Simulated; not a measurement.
# Calculated records

```xyz
4
Lattice="4.549 0.000 0.000 -2.274 3.939 0.000 0.000 0.000 5.373" Properties=species:S:1:pos:R:3 pbc="T T T" subject="KF (model cell, started as layered BN type): from the cell to its phonons" method="DFT PBE, scalar-relativistic, plane waves, PAW; PAW set soft_1" program="unnamed code" settings_of_one_run="cutoff 420 eV, 6×6×4 k-mesh, 3×3×2 q-mesh, fixed occupations, PAW set soft 1" cost="2 runs, 1.9 min in all on 4 threads of Intel Xeon Platinum 8488C (Sapphire Rapids), shared host (the runs of this entry)" notes="The structure was built from a prototype and need not be the compound’s stable phase. The program’s warnings: phonon interpolation lacks quadrupole term. The program warns that the interpolation holds no quadrupole term, so branches close to Γ can be off in this crystal. The starting cell was built on a prototype and not taken from a measurement, so the phase need not exist. With the macroscopic field of the longitudinal modes the top of the zone-centre spectrum lies at 298 cm⁻¹, against 195 cm⁻¹ without it. These are harmonic frequencies at zero temperature: anharmonic shifts, linewidths and thermal expansion are left out." space_group_within_0p01_a="P6_3/mmc" volume_per_atom="24.1 Å³" gap_on_the_k_mesh="5.24 eV" highest_optical_mode_at_the_zone_centre_no_lo_to_term="195 cm⁻¹" top_of_the_zone_centre_spectrum_with_the_field="298 cm⁻¹" lowest_optical_zone_centre_mode="91.3 cm⁻¹" mean_high_frequency_dielectric_constant="1.78" mean_static_dielectric_constant="4.55" largest_born_charge_third_of_the_trace="1.09 e" lowest_mode_on_the_q_mesh_acoustic_modes_at_gamma_apart="27.6 cm⁻¹" highest_frequency_on_the_path_or_at_a_solved_wavevector="298 cm⁻¹" zero_point_energy_per_atom="28.5 meV" heat_capacity_at_300_k="23.7 J/(mol atoms K)" vibrational_entropy_at_300_k="35.5 J/(mol atoms K)" debye_temperature_second_moment="304 K" imaginary_modes_on_the_3x3x2_q_mesh="none"
K     0.000    2.626    1.343
K     2.274    1.313    4.030
F     2.274    1.313    1.343
F     0.000    2.626    4.030
```

```xyz
4
Lattice="4.955 0.000 0.000 -2.478 4.291 0.000 0.000 0.000 5.889" Properties=species:S:1:pos:R:3 pbc="T T T" subject="RbH (model cell, started as layered BN type): from the cell to its phonons" method="DFT PBEsol, scalar-relativistic, plane waves, PAW; PAW set soft_1" program="unnamed code" settings_of_one_run="cutoff 420 eV, 6×6×4 k-mesh, 3×3×2 q-mesh, fixed occupations, PAW set soft 1" cost="2 runs, 99 s in all on 4 threads of Intel Xeon Platinum 8488C (Sapphire Rapids), shared host (the runs of this entry)" notes="The structure was built from a prototype and need not be the compound’s stable phase. The program’s warnings: phonon interpolation lacks quadrupole term. The program warns that the interpolation holds no quadrupole term, so branches close to Γ can be off in this crystal. The PAW files were made for PBE and serve the other functionals too. The starting cell was built on a prototype and not taken from a measurement, so the phase need not exist. With the macroscopic field of the longitudinal modes the top of the zone-centre spectrum lies at 728 cm⁻¹, against 568 cm⁻¹ without it. These are harmonic frequencies at zero temperature: anharmonic shifts, linewidths and thermal expansion are left out." space_group_within_0p01_a="P6_3/mmc" volume_per_atom="31.3 Å³" gap_on_the_k_mesh="3.15 eV" highest_optical_mode_at_the_zone_centre_no_lo_to_term="568 cm⁻¹" top_of_the_zone_centre_spectrum_with_the_field="728 cm⁻¹" lowest_optical_zone_centre_mode="54.7 cm⁻¹" mean_high_frequency_dielectric_constant="2.54" mean_static_dielectric_constant="5.66" largest_born_charge_third_of_the_trace="0.956 e" lowest_mode_on_the_q_mesh_acoustic_modes_at_gamma_apart="17.5 cm⁻¹" highest_frequency_on_the_path_or_at_a_solved_wavevector="728 cm⁻¹" zero_point_energy_per_atom="57.9 meV" heat_capacity_at_300_k="19.4 J/(mol atoms K)" vibrational_entropy_at_300_k="32.4 J/(mol atoms K)" debye_temperature_second_moment="752 K" imaginary_modes_on_the_3x3x2_q_mesh="none"
Rb    0.000    2.861    1.472
Rb    2.478    1.430    4.417
H     2.478    1.430    1.472
H     0.000    2.861    4.417
```

[Logs are printed without paths, hosts, clocks, repeated set-up lines and the standing remarks that a program may print on its own settings, such as how far it seeks lower states.]

[Hosts, paths, dates, database ids (printed as entryN), source tags and the programs' standing remarks are cut or masked in the printed files.]
